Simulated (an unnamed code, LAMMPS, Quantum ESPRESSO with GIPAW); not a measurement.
# Si7Y4Al4O26: from melt to NMR spectrum, part 2 of 3

LAMMPS, the unnamed code and Quantum ESPRESSO with GIPAW; PBE.

So far: Making the glass; Relaxing the model.

### Step 3. Electric field gradients

Quadrupolar couplings follow from the ground-state density, with its shape near the nuclei restored by PAW, so they come from a single point.

This step: DFT, PBE, plane waves, PAW, scalar-relativistic, field gradients; PAW set soft_1, on the relaxed atoms.

input.yaml reads:

```yaml
crystal:
  lattice:
    - [8.36257242, 0.04752632, 0.34696045]
    - [0.04752632, 8.29079324, -0.02485025]
    - [0.34696045, -0.02485025, 8.25254832]
  atoms:
    - { symbol: Si, position: [0.06947758, 0.53562952, 0.08561099] }
    - { symbol: Si, position: [0.02046595, 0.55544363, 0.73472901] }
    - { symbol: Si, position: [0.82570922, -0.00526459, 0.12421108] }
    - { symbol: Si, position: [0.47607718, 0.81992521, 0.70110355] }
    - { symbol: Si, position: [0.88220167, 0.07138408, 0.74952929] }
    - { symbol: Si, position: [1.02788462, 0.81251195, 0.52123975] }
    - { symbol: Si, position: [0.77808895, 0.34973411, 0.22860629] }
    - { symbol: "Y", position: [0.15439361, 0.92479956, 0.93330433] }
    - { symbol: "Y", position: [0.69329026, 0.59060767, 0.51406757] }
    - { symbol: "Y", position: [0.66377853, 0.64287529, 1.01515448] }
    - { symbol: "Y", position: [0.51657561, 0.17247708, 0.93778086] }
    - { symbol: Al, position: [0.08398753, 0.36917482, 0.4028378] }
    - { symbol: Al, position: [0.18887778, 0.03436777, 0.27591938] }
    - { symbol: Al, position: [0.2461904, 0.15150679, 0.63369966] }
    - { symbol: Al, position: [0.35798151, 0.4683932, 0.81193822] }
    - { symbol: O, position: [0.93248289, 0.66433769, 0.44839872] }
    - { symbol: O, position: [0.49018733, 0.44538329, -0.0348615] }
    - { symbol: O, position: [0.90732856, 0.96337072, 0.58270438] }
    - { symbol: O, position: [0.63350666, 0.47823403, 0.27522063] }
    - { symbol: O, position: [0.33352643, 0.96216224, 0.70213877] }
    - { symbol: O, position: [0.16597472, 0.44406356, 0.21695462] }
    - { symbol: O, position: [0.42223723, 0.6253416, 0.68281265] }
    - { symbol: O, position: [0.72830431, 0.18552333, 0.76599088] }
    - { symbol: O, position: [0.37811111, 0.27387177, 0.73100584] }
    - { symbol: O, position: [0.18136585, 0.86880307, 0.40643138] }
    - { symbol: O, position: [0.71954414, 0.84449029, 0.18104377] }
    - { symbol: O, position: [0.61036364, 0.82958211, 0.55249671] }
    - { symbol: O, position: [0.88620756, 0.45590194, 0.08594985] }
    - { symbol: O, position: [0.06770416, 0.13534185, 0.76861272] }
    - { symbol: O, position: [0.00197803, 0.03989823, 0.18052102] }
    - { symbol: O, position: [0.87041192, -0.0414454, 0.92185187] }
    - { symbol: O, position: [0.14049219, 0.49219289, 0.88826755] }
    - { symbol: O, position: [0.07151527, 0.72655838, 0.07877809] }
    - { symbol: O, position: [0.82771964, 0.56414145, 0.7769702] }
    - { symbol: O, position: [0.87831222, 0.32416037, 0.38577632] }
    - { symbol: O, position: [0.72128482, 0.17598698, 0.14303668] }
    - { symbol: O, position: [0.31324911, 1.05179433, 0.09285228] }
    - { symbol: O, position: [0.10483251, 0.43411574, 0.60017294] }
    - { symbol: O, position: [0.08694284, 0.74210702, 0.70189429] }
    - { symbol: O, position: [0.20636945, 0.18879233, 0.42652805] }
    - { symbol: O, position: [0.529945, 0.83557209, 0.88743903] }
  symmetry: { detect: false }
kpoints:
  mp_grid: { grid: [2, 2, 2] }
scf:
  occupations: { method: fixed }
hamiltonian:
  xc: pbe
  pseudopotentials: { kind: paw, frozen_core: stored, paw: { folder: soft_1 } }
output:
  forces: true
  stress: true
  efg: { quadrupole_moments_barn: { Al: 0.1466, O: -0.02558 } }
  write_density: true
  write_potential: true
  elf: true
  volumetric_format: npy
```

Command:

```console
dft run input.yaml --threads 4 --pin off --max-ram 14336MiB --backend cpu --events-out ev --progress --plain --runs-dir out
```

Output:

```text
[... set-up, SCF cycles and energies left out ...]
--- PAW observables at the nuclei: V_zz in 10²¹ V/m², potentials from the cell's mean, atoms counted from 1 ---
  atom   1  Si V_zz =    -5.206211   η = 0.7503   by run symmetry: not_imposed
            electrostatic potential = -1356.090296 V   contact ρ = none
  atom   2  Si V_zz =    +4.750024   η = 0.8830   by run symmetry: not_imposed
            electrostatic potential = -1355.666175 V   contact ρ = none
  atom   3  Si V_zz =    -5.575267   η = 0.2499   by run symmetry: not_imposed
            electrostatic potential = -1355.816105 V   contact ρ = none
  atom   4  Si V_zz =    -3.859688   η = 0.3912   by run symmetry: not_imposed
            electrostatic potential = -1356.829460 V   contact ρ = none
  atom   5  Si V_zz =    -5.048805   η = 0.6326   by run symmetry: not_imposed
            electrostatic potential = -1356.261696 V   contact ρ = none
  atom   6  Si V_zz =    +3.872797   η = 0.6358   by run symmetry: not_imposed
            electrostatic potential = -1356.474301 V   contact ρ = none
  atom   7  Si V_zz =    +2.673153   η = 0.8859   by run symmetry: not_imposed
            electrostatic potential = -1355.762718 V   contact ρ = none
  atom   8  Y  V_zz =   +12.569458   η = 0.7625   by run symmetry: not_imposed
            electrostatic potential = -5711.181043 V   contact ρ = none
  atom   9  Y  V_zz =   +10.017842   η = 0.3987   by run symmetry: not_imposed
            electrostatic potential = -5711.005301 V   contact ρ = none
  atom  10  Y  V_zz =   +11.026789   η = 0.8346   by run symmetry: not_imposed
            electrostatic potential = -5710.737014 V   contact ρ = none
  atom  11  Y  V_zz =   -13.352696   η = 0.4320   by run symmetry: not_imposed
            electrostatic potential = -5710.740430 V   contact ρ = none
  atom  12  Al V_zz =    -3.040130   η = 0.7537   by run symmetry: not_imposed   C_q = -10.7766 MHz
            electrostatic potential = -1227.141863 V   contact ρ = none
  atom  13  Al V_zz =    -3.346129   η = 0.6797   by run symmetry: not_imposed   C_q = -11.8613 MHz
            electrostatic potential = -1227.277636 V   contact ρ = none
  atom  14  Al V_zz =    +2.731794   η = 0.8065   by run symmetry: not_imposed   C_q = +9.6836 MHz
            electrostatic potential = -1226.656278 V   contact ρ = none
  atom  15  Al V_zz =    +2.514215   η = 0.7861   by run symmetry: not_imposed   C_q = +8.9123 MHz
            electrostatic potential = -1227.261747 V   contact ρ = none
  atom  16  O  V_zz =    +5.041292   η = 0.0302   by run symmetry: not_imposed   C_q = -3.1181 MHz
            electrostatic potential = -621.371857 V   contact ρ = none
  atom  17  O  V_zz =    -3.051248   η = 0.6338   by run symmetry: not_imposed   C_q = +1.8873 MHz
            electrostatic potential = -621.389820 V   contact ρ = none
  atom  18  O  V_zz =    +9.689591   η = 0.3331   by run symmetry: not_imposed   C_q = -5.9932 MHz
            electrostatic potential = -620.670844 V   contact ρ = none
  atom  19  O  V_zz =    +4.871893   η = 0.6646   by run symmetry: not_imposed   C_q = -3.0134 MHz
            electrostatic potential = -620.914671 V   contact ρ = none
  atom  20  O  V_zz =    +7.186300   η = 0.4537   by run symmetry: not_imposed   C_q = -4.4449 MHz
            electrostatic potential = -620.346312 V   contact ρ = none
  atom  21  O  V_zz =    +6.636706   η = 0.4079   by run symmetry: not_imposed   C_q = -4.1049 MHz
            electrostatic potential = -620.831990 V   contact ρ = none
  atom  22  O  V_zz =    +5.964151   η = 0.7947   by run symmetry: not_imposed   C_q = -3.6890 MHz
            electrostatic potential = -620.571694 V   contact ρ = none
  atom  23  O  V_zz =    +5.245227   η = 0.3741   by run symmetry: not_imposed   C_q = -3.2443 MHz
            electrostatic potential = -621.560764 V   contact ρ = none
  atom  24  O  V_zz =    +3.014977   η = 0.7377   by run symmetry: not_imposed   C_q = -1.8648 MHz
            electrostatic potential = -620.957812 V   contact ρ = none
  atom  25  O  V_zz =    +7.166755   η = 0.4353   by run symmetry: not_imposed   C_q = -4.4328 MHz
[...]
atom  26  O  V_zz =    +6.466435   η = 0.2462   by run symmetry: not_imposed   C_q = -3.9996 MHz
[...]
atom  27  O  V_zz =    +4.437497   η = 0.5631   by run symmetry: not_imposed   C_q = -2.7447 MHz
[...]
atom  28  O  V_zz =    +8.448938   η = 0.5563   by run symmetry: not_imposed   C_q = -5.2259 MHz
[...]
atom  29  O  V_zz =    +6.235435   η = 0.3986   by run symmetry: not_imposed   C_q = -3.8568 MHz
[...]
atom  30  O  V_zz =    +7.784418   η = 0.3655   by run symmetry: not_imposed   C_q = -4.8148 MHz
[...]
atom  31  O  V_zz =    +8.267981   η = 0.4100   by run symmetry: not_imposed   C_q = -5.1139 MHz
[...]
atom  32  O  V_zz =    -9.526211   η = 0.2967   by run symmetry: not_imposed   C_q = +5.8922 MHz
[...]
atom  33  O  V_zz =    +5.149120   η = 0.6376   by run symmetry: not_imposed   C_q = -3.1848 MHz
[...]
atom  34  O  V_zz =    +6.643817   η = 0.9339   by run symmetry: not_imposed   C_q = -4.1093 MHz
            electrostatic potential = -620.696725 V   contact ρ = none
  atom  35  O  V_zz =    +6.213278   η = 0.5161   by run symmetry: not_imposed   C_q = -3.8430 MHz
            electrostatic potential = -620.586864 V   contact ρ = none
  atom  36  O  V_zz =    +8.989918   η = 0.6988   by run symmetry: not_imposed   C_q = -5.5605 MHz
            electrostatic potential = -619.326340 V   contact ρ = none
  atom  37  O  V_zz =    +3.824618   η = 0.5369   by run symmetry: not_imposed   C_q = -2.3656 MHz
            electrostatic potential = -621.332805 V   contact ρ = none
  atom  38  O  V_zz =    +6.952522   η = 0.2745   by run symmetry: not_imposed   C_q = -4.3003 MHz
            electrostatic potential = -620.764512 V   contact ρ = none
  atom  39  O  V_zz =    -7.998570   η = 0.6719   by run symmetry: not_imposed   C_q = +4.9473 MHz
            electrostatic potential = -620.106379 V   contact ρ = none
  atom  40  O  V_zz =    -5.378254   η = 0.6801   by run symmetry: not_imposed   C_q = +3.3266 MHz
            electrostatic potential = -620.289091 V   contact ρ = none
  atom  41  O  V_zz =    +3.628636   η = 0.2617   by run symmetry: not_imposed   C_q = -2.2444 MHz
            electrostatic potential = -621.249695 V   contact ρ = none
--- Band table (eV; the first three rows and the last of 8) ---
[...]
```

It took 30 s on 4 threads of Arm Neoverse V1, shared host; peak memory 2.3 GiB; 1.9 min of CPU time.

The largest coupling is 11.9 MHz, on Al13 (Al[4]).

### Step 4. The SCF step for GIPAW

The magnetic response is built on the occupied wave functions of its own program, converged tightly since errors pass straight into the currents. One k-point at (¼, ¼, ¼) stands for the zone, which converges faster than Γ at the same cost.

A patched development version of Quantum ESPRESSO. The PAW files were made with ld1.x from the pslibrary 1.0.0 recipes, with GIPAW reconstruction switched on.

scf.in reads:

```
&control
  calculation = 'scf'
  prefix = 'x'
  outdir = './tmp/'
  pseudo_dir = './'
/
&system
  ibrav = 0
  nat = 41
  ntyp = 4
  ecutwfc = 50
  ecutrho = 330
  nbnd = 120
  nosym = .true.
/
&electrons
  conv_thr = 1.0d-09
  mixing_beta = 0.7
  electron_maxstep = 100
/
ATOMIC_SPECIES
  Si 28.085 Si.pbe-n-kjpaw_psl.1.0.0-gipaw.UPF
  Y 88.906 Y.pbe-spn-kjpaw_psl.1.0.0-gipaw.UPF
  Al 26.982 Al.pbe-n-kjpaw_psl.1.0.0-gipaw.UPF
  O 15.999 O.pbe-n-kjpaw_psl.1.0.0-gipaw.UPF
CELL_PARAMETERS angstrom
  8.36257242 0.04752632 0.34696045
  0.04752632 8.29079324 -0.02485025
  0.34696045 -0.02485025 8.25254832
ATOMIC_POSITIONS crystal
  Si 0.06947758 0.53562952 0.08561099
  Si 0.02046595 0.55544363 0.73472901
  Si 0.82570922 -0.00526459 0.12421108
  Si 0.47607718 0.81992521 0.70110355
  Si 0.88220167 0.07138408 0.74952929
  Si 1.02788462 0.81251195 0.52123975
  Si 0.77808895 0.34973411 0.22860629
  Y 0.15439361 0.92479956 0.93330433
  Y 0.69329026 0.59060767 0.51406757
  Y 0.66377853 0.64287529 1.01515448
  Y 0.51657561 0.17247708 0.93778086
  Al 0.08398753 0.36917482 0.40283780
  Al 0.18887778 0.03436777 0.27591938
  Al 0.24619040 0.15150679 0.63369966
  Al 0.35798151 0.46839320 0.81193822
  O 0.93248289 0.66433769 0.44839872
  O 0.49018733 0.44538329 -0.03486150
  O 0.90732856 0.96337072 0.58270438
  O 0.63350666 0.47823403 0.27522063
  O 0.33352643 0.96216224 0.70213877
  O 0.16597472 0.44406356 0.21695462
  O 0.42223723 0.62534160 0.68281265
  O 0.72830431 0.18552333 0.76599088
  O 0.37811111 0.27387177 0.73100584
  O 0.18136585 0.86880307 0.40643138
  O 0.71954414 0.84449029 0.18104377
  O 0.61036364 0.82958211 0.55249671
  O 0.88620756 0.45590194 0.08594985
  O 0.06770416 0.13534185 0.76861272
  O 0.00197803 0.03989823 0.18052102
  O 0.87041192 -0.04144540 0.92185187
  O 0.14049219 0.49219289 0.88826755
  O 0.07151527 0.72655838 0.07877809
  O 0.82771964 0.56414145 0.77697020
  O 0.87831222 0.32416037 0.38577632
  O 0.72128482 0.17598698 0.14303668
  O 0.31324911 1.05179433 0.09285228
  O 0.10483251 0.43411574 0.60017294
  O 0.08694284 0.74210702 0.70189429
  O 0.20636945 0.18879233 0.42652805
  O 0.52994500 0.83557209 0.88743903
K_POINTS crystal
  1
  0.25 0.25 0.25 1
```

Command:

```console
mpirun -np 4 pw.x -in scf.in > scf.out
```

Output:

```text
bravais-lattice index     =            0
     lattice parameter (alat)  =      15.8168  a.u.
     unit-cell volume          =    3854.2840 (a.u.)^3
     number of atoms/cell      =           41
     number of atomic types    =            4
     number of electrons       =       240.00
     number of Kohn-Sham states=          120
     kinetic-energy cutoff     =      50.0000  Ry
     charge density cutoff     =     330.0000  Ry
     scf convergence threshold =      1.0E-09
     mixing beta               =       0.7000
     number of iterations used =            8  plain     mixing
     Exchange-correlation= SLA-PW-PBX-PBC
                           (   1   4   3   4   0   0   0)
[...]
Si                4.00    28.08500     Si( 1.00)
     Y                11.00    88.90600     Y ( 1.00)
     Al                3.00    26.98200     Al( 1.00)
     O                 6.00    15.99900     O ( 1.00)

     No symmetry found
[...]
number of k points=     1
[...]
Dense  grid:   390163 G-vectors     FFT dimensions: (  96,  96,  96)

     Smooth grid:   184113 G-vectors     FFT dimensions: (  72,  72,  72)

     Check: negative core charge=   -0.000003

     Initial potential from superposition of free atoms

     starting charge     239.9706, renormalised to     240.0000
     Starting wfcs are  200 randomized atomic wfcs

     Self-consistent Calculation

     iteration #  1     ecut=    50.00 Ry     beta= 0.70
     Davidson diagonalization with overlap
     ethr =  1.00E-02,  avg # of iterations =  1.0

     total energy              =   -2695.09966569 Ry
     estimated scf accuracy    <      13.30352726 Ry

     iteration #  2     ecut=    50.00 Ry     beta= 0.70
     Davidson diagonalization with overlap
     ethr =  5.54E-03,  avg # of iterations =  6.0

     total energy              =   -2702.72402819 Ry
     estimated scf accuracy    <       6.65833758 Ry

     iteration #  3     ecut=    50.00 Ry     beta= 0.70
     Davidson diagonalization with overlap
     ethr =  2.77E-03,  avg # of iterations =  2.0

     total energy              =   -2702.42394003 Ry
     estimated scf accuracy    <       1.72268486 Ry

     iteration #  4     ecut=    50.00 Ry     beta= 0.70
     Davidson diagonalization with overlap
     ethr =  7.18E-04,  avg # of iterations =  8.0

     total energy              =   -2703.61119923 Ry
     estimated scf accuracy    <       0.73326183 Ry

     iteration #  5     ecut=    50.00 Ry     beta= 0.70
     Davidson diagonalization with overlap
     ethr =  3.06E-04,  avg # of iterations =  2.0

     total energy              =   -2703.49468912 Ry
     estimated scf accuracy    <       0.22420600 Ry

     iteration #  6     ecut=    50.00 Ry     beta= 0.70
     Davidson diagonalization with overlap
     ethr =  9.34E-05,  avg # of iterations = 10.0

     total energy              =   -2703.80801216 Ry
     estimated scf accuracy    <       1.92600201 Ry

[...]
total energy              =   -2703.73665426 Ry
[...]
iteration # 25     ecut=    50.00 Ry     beta= 0.70
     Davidson diagonalization with overlap
     ethr =  2.21E-12,  avg # of iterations = 10.0

     total energy              =   -2703.73665426 Ry
     estimated scf accuracy    <          4.1E-09 Ry

     iteration # 26     ecut=    50.00 Ry     beta= 0.70
     Davidson diagonalization with overlap
     ethr =  1.70E-12,  avg # of iterations =  2.0

     total energy              =   -2703.73665426 Ry
     estimated scf accuracy    <          2.6E-09 Ry

     iteration # 27     ecut=    50.00 Ry     beta= 0.70
     Davidson diagonalization with overlap
     ethr =  1.09E-12,  avg # of iterations =  5.0

     End of self-consistent calculation
     [one-electron energies left out]

!    total energy              =   -2703.73665426 Ry
     total all-electron energy =    -37004.240938 Ry
     estimated scf accuracy    <          1.5E-10 Ry

     The total energy is the sum of the following terms:
     one-electron contribution =    -641.94419755 Ry
     hartree contribution      =     453.72037029 Ry
     xc contribution           =    -323.26635206 Ry
     ewald contribution        =    -751.63974251 Ry
     one-center paw contrib.   =   -1440.60673244 Ry

     convergence has been achieved in  27 iterations
[...]
JOB DONE.
```

Hardware: 4 MPI ranks.

[end of part 2 of 3]

[Banner, clock, file and message-heading lines were taken out of the pw.x and gipaw.x logs.]

[Logs are printed without paths, hosts, clocks, repeated set-up lines and the standing remarks that a program may print on its own settings, such as how far it seeks lower states.]

[Hosts, paths, dates, database ids (printed as entryN), source tags and the programs' standing remarks are cut or masked in the printed files.]

[Where a shifted k mesh is named, it is that of the shielding runs; field gradients and relaxations by the unnamed code can have run on the unshifted mesh.]

[This study's Quantum ESPRESSO runs used a patched development version (8.0dev).]
